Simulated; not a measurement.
# Simulated STM of 1T-CoClI, 2 layers, AA, part 4 of 5

What would an STM show on 1T-CoClI, 2 layers, AA at several biases?

Plane-wave DFT, r2SCAN-D4, built-in PAW (the session's first sound run).

So far, decay constant at -1.5 V (Å⁻¹): step 3 (images and spectra, r2SCAN-D4) 1.55; step 4 (another functional: hamiltonian.xc = "rpbe") 1.48.

**5. Another functional: hamiltonian.xc = "lda"**

This step: plane-wave DFT, LDA, built-in PAW; Tersoff-Hamann images, but for the change named below.

The geometry is kept and the functional is LDA; other changes against the main runs: but for the change named below files, cutoff 500 → 420 and no dispersion term, which doesn't act on the electrons.

Contents of input.yaml:

```yaml
crystal:
  lattice:
    - [3.8104968541, 0.0, 0.0]
    - [-1.905248427, 3.2999870767, 0.0]
    - [0.0, 0.0, 26.0768456913]
  atoms:
    - { symbol: I, position: [0.6666666667, 0.3333333333, 0.3259596694], spin: 0.17 }
    - { symbol: Co, position: [0.0, 0.0, 0.3896969245], spin: 2.54 }
    - { symbol: Cl, position: [0.3333333333, 0.6666666667, 0.4349824617], spin: 0.12 }
    - { symbol: I, position: [0.6666666667, 0.3333333333, 0.5648431412], spin: -0.17 }
    - { symbol: Co, position: [0.0, 0.0, 0.6285468759], spin: -2.54 }
    - { symbol: Cl, position: [0.3333333333, 0.6666666667, 0.6740403306], spin: -0.12 }
magnetization:
  spin_polarized: true
kpoints:
  mp_grid: { grid: [18, 18, 1] }
hamiltonian:
  xc: lda
scf:
  occupations: { method: fermi_dirac, width: 0.05 }
  convergence: { dr2_threshold: 1.0e-09 }
  n_extra_bands: 13
efield:
  axis: 3
  dipole_correction: true
  ramp_position: 0.97
  ramp_width: 0.06
output:
  band_densities: [{ e_range: [-1.5, 0] }, { e_range: [0, 1.5] }]
  write_potential: true
  write_density: true
  volumetric_format: npy
```

Launch:

```
$ dft run input.yaml --threads 4 --pin off --max-ram 12288MiB --backend cpu --events-out ev --progress --plain --runs-dir out
```

Numbers of over 12 decimals in the logs are rounded to 6 here.

The program printed:

```text
[...]
Crystal: 6 atoms, lattice volume = 327.906 Å³
Basis set: ecut = 420 eV, 6399 PW (Γ)
Bands: 54, of which v1, the nominal top of the filled ones, is band 41 counted from 1 (40 counted from 0)
Symmetry: 6 space group operations
k-points: 37 of 324 (time reversal used)
[...]
Starting moments: Σ|m| = 5.66 μB on 6 of 6 sites
[...]
SCF iter  30: F=-26925.717379 eV  HF=-26925.717379 eV  |F-HF|=4.73e-11  |Δ(HF+E_count)|=  3.64e-11  Δρ=1.90e-8 (↑1.90e-8 ↓9.52e-9)  dr2=3.78e-12  dr2_m=2.20e-13  M=-0.023 μB ∫|m|=5.649 μB  ethr=1.00e-12  p=-0.059 e·Å  D=-3.24e-2 V/Å  ΔV_dip=0.85 eV  dr2_dipole=1.06e-12  V_vac-E_F(+/−)=6.26/5.41 eV  ⟨swp⟩=1.0  Hψ=8322  notcnv=0
SCF 1 converged in 30 iterations: F = -26925.717379 eV  dr2 = 3.78e-12
[...]
SCF converged after 30 iterations
[...]
Magnetization: -0.0225 μB (40.9887 up, 41.0113 down)
Absolute magnetization: 5.6502 μB (∫|ρ↑−ρ↓|, with the PAW one-centre terms)
[...]
Per-site moments (μB) at R_I (Å): [(0.186986, 1.137366), (2.264712, 1.029970), (0.154811, 1.029970), (-0.184710, 1.137148), (-2.277959, 1.031030), (-0.166403, 1.031030)]
Free energy (F): -26925.717379 eV
[...]
Internal energy: -26925.607346 eV  (E = F + TS)
E sigma→0 (E₀):  -26925.662362 eV
Entropy (-TS):   -0.110033 eV (-18.339 meV/atom)
Fermi energy:    -0.022835 eV
Dipole field:    D = -0.032439 V/Å  (p = -0.058784 e·Å, saw-weighted, corrected)
Work function:   Φ+ = 6.2594 eV   Φ− = 5.4135 eV
[...]
--- Band table (eV; the first three rows and the last of 74) ---
  k-point 0 ↑: bands = [... 37 lower, -0.3966, -0.3966, -0.0635, 0.1169, 0.1169, 1.4102, 1.4102, 3.0843, ... 9 higher]
  k-point 1 ↑: bands = [... 37 lower, -0.3641, -0.3363, -0.0325, -0.0151, 0.0891, 1.3127, 1.3897, 3.1988, ... 9 higher]
  k-point 2 ↑: bands = [... 37 lower, -0.3895, -0.3456, -0.2269, 0.0165, 0.0646, 1.1005, 1.3379, 3.5027, ... 9 higher]
  k-point 36 ↓: bands = [... 37 lower, -1.1735, -0.4382, -0.2084, -0.1473, 0.0515, 0.6575, 1.2249, 4.2111, ... 9 higher]
--- Band densities, each state counted as filled ---
  window                                       electrons  max residual (eV)  cut levels
  e_range: [-1.5, 0]                 4.679012 + 4.716049             1.6e-7           0
  e_range: [0, 1.5]                  2.901235 + 2.882716             4.9e-6           0
```

The job ended after 3.1 min (4 threads of Arm Neoverse V1, shared host; peak memory 2.7 GiB).

Numbers from this step:

```yaml
energy_at_zero_smearing: -26925.6624 eV
total_moment: -0.02251 μB
site_moments: 0.1870, 2.265, 0.1548, -0.1847, -2.278, -0.1664 μB
work_function_upper_face: 6.259 eV
work_function_lower_face: 5.413 eV
dipole_along_the_normal: -0.05878 e·Å
decay_constant_at_minus_1p5_v: 1.480 Å⁻¹
decay_constant_at_plus_1p5_v: 1.321 Å⁻¹
step_between_the_vacuum_levels: 0.8459 eV
```

Tip height over the top atom over a1 and a2. Constant current at the density 1.198e-04 e/Å^3, sample bias -1.5 V.

Ten even steps from '0' (2.18 Å) to '9' (2.76 Å):
```
001223455666777666554322100
012234556777777776554322100
122345667788888776654322111
223456778888888877654322111
234567788999998877654321111
345677889999998877654321112
455678899999998876554321123
456788999999998876543221223
567789999999998776543222234
567889999999988765432212234
567889999999887655432112345
677889999998877654321112345
677889999988776543211112345
677888888887765432110112345
667788888776654321100112345
567777777765543211000112345
566677766655432110000112345
555666655544321100000112344
455555554433211000000112334
444444443322110000000112233
333333332221111111111112223
222222222211111111111112222
222221111222222222222221111
111111112223333333332221111
000111122334444444433221111
000111233445555555443321110
000122344555666655544322100
```
Columns: a1 from 0 to 0.963; rows upwards: a2 from 0 to 0.963.

Tip height over the top atom over a1 and a2. Constant current at the density 8.844e-05 e/Å^3, sample bias -1.5 V, tip polarisation 0.4 along the up spin.

Ten even steps from '_' (2.16 Å) to '@' (2.76 Å):
```
....::::----==++++******######******++++==----::::....
..::::--====++****################****++====--::::....
::::--====++****####%%%%%%%%%%####****++====--::::....
::--====++**####%%%%%%%%%%%%%%%%####**++====--::::..::
----==++**####%%%%@@@@@@@@@@%%%%####**++==----::::::::
--==++**####%%%%@@@@@@@@@@@@%%%%####**++==--::::::::::
==++****##%%%%@@@@@@@@@@@@@@%%%%##****++==--::::::::--
==++**##%%%%@@@@@@@@@@@@@@@@%%%%##**++==----::::::----
++**####%%@@@@@@@@@@@@@@@@@@%%####**++==--::::::::--==
++**##%%%%@@@@@@@@@@@@@@@@%%%%##**++==--::::::::::--==
****##%%%%@@@@@@@@@@@@@@%%%%##****++==--::....::--==++
**####%%%%@@@@@@@@@@@@%%%%####**++==--::......::--==++
**####%%%%@@@@@@@@@@%%%%####**++==--::........::--==++
**####%%%%%%%%%%%%%%%%####**++==--::..........::--==++
****####%%%%%%%%%%####****++==--::....____....::--==++
****################****++==--::....______....::--==++
++******######******++++==--::....________....::--==++
++++************++++====--::....__________....::--====
==++++++++++++++====----::....____________....::----==
================----::::......__________......::::----
----======--------::::........................::::----
------------::::::::::......................::::::::::
::::::::::::::::::::::::::::::::::::::::::::::::::::::
::::::::::::::::::::::------------------::::::::::::::
..........::::::------================------::::::....
........::::::----====++++++++++++++====----::::::....
......::::----====++++************++++====----::::....
```
Columns: a1 from 0 to 0.963; rows upwards: a2 from 0 to 0.963.

Tip height over the top atom over a1 and a2. Constant current at the density 7.818e-05 e/Å^3, sample bias +1.5 V.

Ten even steps from '0' (2.17 Å) to '9' (2.73 Å):
```
001123455667777766554321100
011234566777777776654321100
112345677788888777654321100
123456778888888877654321111
234567788999998877654322112
345677889999998877654322222
456778899999998877654322223
556788999999998876554322234
567789999999998776543322334
667889999999988766543323345
677889999999887765433333345
677889999998877655433233455
677889999988776654332233456
677888888887766543322233456
677788888777665433222233456
667777777766554332222233455
666777776665543322222233455
556666665554433222222233445
555555555443332222222233344
444444444333322222222233334
333333333333222222222233333
222222222223333333333322222
111112222233333333333322222
111111222333444444433322211
000011223344555555443322110
000012234455566655544322100
000112345566666666554321100
```
Columns: a1 from 0 to 0.963; rows upwards: a2 from 0 to 0.963.

Tip height over the top atom over a1 and a2. Constant current at the density 1.089e-04 e/Å^3, sample bias +1.5 V, tip polarisation 0.4 along the up spin.

Values in Å, 12 rows by 16 columns, each cell a mean:
```
2.21 2.27 2.35 2.44 2.51 2.56 2.59 2.61 2.61 2.58 2.54 2.48 2.40 2.31 2.24 2.20
2.30 2.38 2.46 2.55 2.60 2.64 2.67 2.67 2.65 2.62 2.56 2.49 2.41 2.32 2.26 2.25
2.40 2.48 2.56 2.63 2.68 2.70 2.71 2.70 2.67 2.63 2.56 2.48 2.40 2.32 2.29 2.32
2.49 2.56 2.63 2.68 2.71 2.73 2.73 2.70 2.67 2.61 2.53 2.46 2.38 2.33 2.34 2.40
2.54 2.61 2.66 2.70 2.72 2.72 2.71 2.68 2.63 2.56 2.48 2.41 2.35 2.35 2.39 2.46
2.57 2.62 2.66 2.69 2.70 2.69 2.66 2.62 2.56 2.49 2.42 2.36 2.34 2.36 2.42 2.49
2.56 2.60 2.63 2.64 2.64 2.62 2.58 2.53 2.48 2.41 2.35 2.32 2.32 2.37 2.43 2.50
2.51 2.54 2.56 2.56 2.55 2.52 2.49 2.44 2.39 2.34 2.30 2.30 2.32 2.37 2.42 2.47
2.43 2.45 2.45 2.45 2.43 2.41 2.38 2.36 2.33 2.31 2.31 2.31 2.33 2.35 2.38 2.41
2.34 2.34 2.34 2.34 2.34 2.34 2.34 2.35 2.36 2.36 2.36 2.35 2.34 2.34 2.33 2.33
2.24 2.24 2.25 2.28 2.32 2.36 2.39 2.42 2.44 2.44 2.42 2.40 2.37 2.32 2.29 2.26
2.18 2.20 2.25 2.32 2.39 2.45 2.49 2.52 2.53 2.52 2.49 2.45 2.39 2.32 2.25 2.20
```
Columns: a1 from 0 to 0.963; rows upwards: a2 from 0 to 0.963.

Site moment by atom:

```
atom  site moment (μB)
  I1              0.19
 Co2              2.26
 Cl3              0.15
  I4             -0.18
 Co5             -2.28
 Cl6             -0.17
```

The work function of the upper face is 6.26 eV.

**6. A changed input**

This step: plane-wave DFT, r2SCAN-D4, built-in PAW; Tersoff-Hamann images.

A run with a changed input: it repeats the earlier run that gave the images with kpoints.mp_grid.grid from [18, 18, 1] to [5, 5, 1]; its output block differs too.

Edit input.yaml of step 5 so:

```diff
@@ -15,5 +15,6 @@
 kpoints:
-  mp_grid: { grid: [18, 18, 1] }
+  mp_grid: { grid: [5, 5, 1] }
 hamiltonian:
-  xc: lda
+  xc: r2scan
+  dispersion: d4
 scf:
```

The program printed:

```text
[...]
Crystal: 6 atoms, lattice volume = 327.906 Å³
Basis set: ecut = 500 eV, 8201 PW (Γ), exchange–correlation on 120×120×768 points (64 copies of the dense FFT grid, shifted against one another)
Bands: 54, of which v1, the nominal top of the filled ones, is band 41 counted from 1 (40 counted from 0)
Symmetry: 6 space group operations
k-points: 5 of 25 (time reversal used)
[...]
Starting moments: Σ|m| = 5.66 μB on 6 of 6 sites
[...]
SCF iter  22: F=-27490.090024 eV  HF=-27490.090024 eV  |F-HF|=3.27e-11  |Δ(HF+E_count)|=  3.49e-10  Δρ=8.21e-8 (↑5.18e-8 ↓8.21e-8)  dr2=2.80e-11  dr2_τ=1.55e-13  dr2_m=6.05e-12  M=-0.000 μB ∫|m|=6.104 μB  ethr=1.00e-12  p=-0.058 e·Å  D=-3.22e-2 V/Å  ΔV_dip=0.84 eV  dr2_dipole=5.94e-14  V_vac-E_F(+/−)=5.89/5.05 eV  ⟨swp⟩=3.9  Hψ=1392  notcnv=0
SCF 1 converged in 22 iterations: F = -27490.090024 eV  dr2 = 2.80e-11
[...]
Symmetry: 2 space group operations
k-points: 9 of 25 (time reversal used)
[...]
SCF iter   1: F=—  HF=-27490.090024 eV  |F-HF|=—  |Δ(HF+E_count)|=         —  Δρ=3.03e-7 (↑2.97e-7 ↓3.03e-7)  dr2=2.92e-10  dr2_τ=8.52e-12  dr2_m=1.29e-10  M=-0.000 μB ∫|m|=6.104 μB  ethr=1.00e-12  p=-0.058 e·Å  D=-3.22e-2 V/Å  ΔV_dip=0.84 eV  dr2_dipole=5.42e-14  V_vac-E_F(+/−)=5.89/5.05 eV  ⟨swp⟩=1.8  Hψ=4211  notcnv=0
[...]
SCF converged after 22 iterations
[...]
Magnetization: -0.0000 μB (41.0000 up, 41.0000 down)
Absolute magnetization: 6.1006 μB (∫|ρ↑−ρ↓|, with the PAW one-centre terms)
[...]
Per-site moments (μB) at R_I (Å): [(0.170886, 1.137366), (2.540974, 1.029970), (0.120550, 1.029970), (-0.167964, 1.137148), (-2.543998, 1.031030), (-0.121937, 1.031030)]
Free energy (F): -27490.090024 eV
[...]
Internal energy: -27490.089113 eV  (E = F + TS)
E sigma→0 (E₀):  -27490.089568 eV
Entropy (-TS):   -0.000911 eV (-0.152 meV/atom)
Fermi energy:    0.400845 eV
Dipole field:    D = -0.032159 V/Å  (p = -0.058277 e·Å, saw-weighted, corrected)
Work function:   Φ+ = 5.8856 eV   Φ− = 5.0470 eV
[...]
--- Band table (eV; the first three rows and the last of 10) ---
  k-point 0 ↑: bands = [... 37 lower, -0.4834, -0.4834, -0.1830, -0.1830, 1.1420, 2.3987, 2.3987, 3.5793, ... 9 higher]
  k-point 1 ↑: bands = [... 37 lower, -1.4176, -0.9647, -0.4675, -0.4056, 1.2499, 1.9141, 2.2053, 4.5016, ... 9 higher]
  k-point 2 ↑: bands = [... 37 lower, -1.3659, -0.9960, -0.7095, -0.3882, 1.1351, 2.0393, 2.0782, 3.7668, ... 9 higher]
  k-point 4 ↓: bands = [... 37 lower, -1.1901, -1.1866, -0.9184, -0.7207, 0.6732, 1.3439, 1.7773, 4.6308, ... 9 higher]
--- Band densities, each state counted as filled ---
  window                                       electrons  max residual (eV)  cut levels
  e_range: [-1.5, 0]                 2.560000 + 2.560000             6.4e-7           0
  e_range: [0, 1.5]                  1.480000 + 2.920000             4.1e-4           0
```

It took 60 s on 4 threads; peak memory 1.6 GiB; 3.9 min of CPU time.

```
                                                     quantity  this run  earlier run  difference
                                dipole along the normal (e·Å)  -0.05828     -0.05887      6.0e-4
                               decay constant at -1.5 V (Å⁻¹)     1.578        1.554       0.024
               corrugation at -1.5 V, setpoint from 2.5 Å (Å)    0.5940       0.6085      -0.015
corrugation at -1.5 V, setpoint from 2.5 Å, polarised tip (Å)    0.5506       0.5586     -0.0080
                               decay constant at +1.5 V (Å⁻¹)     1.299        1.302     -0.0031
               corrugation at +1.5 V, setpoint from 2.5 Å (Å)    0.5427       0.5455     -0.0028
```

What moves beyond 0.01 in its unit (for the dipole 0.5 % and 5e-5 e·Å, for corrugations under 0.1 Å a tenth of their size): decay constant at -1.5 V (+0.0242 Å⁻¹), dipole along the normal (+0.000598 e·Å) and corrugation at -1.5 V, setpoint from 2.5 Å (-0.0146 Å).

The change shows in the results, which are not taken further.

(Continued in part 5 of 5.)

[Logs are printed without paths, hosts, clocks, repeated set-up lines and the standing remarks that a program may print on its own settings, such as how far it seeks lower states.]

[Hosts, paths, dates, database ids (printed as entryN), source tags and the programs' standing remarks are cut or masked in the printed files.]
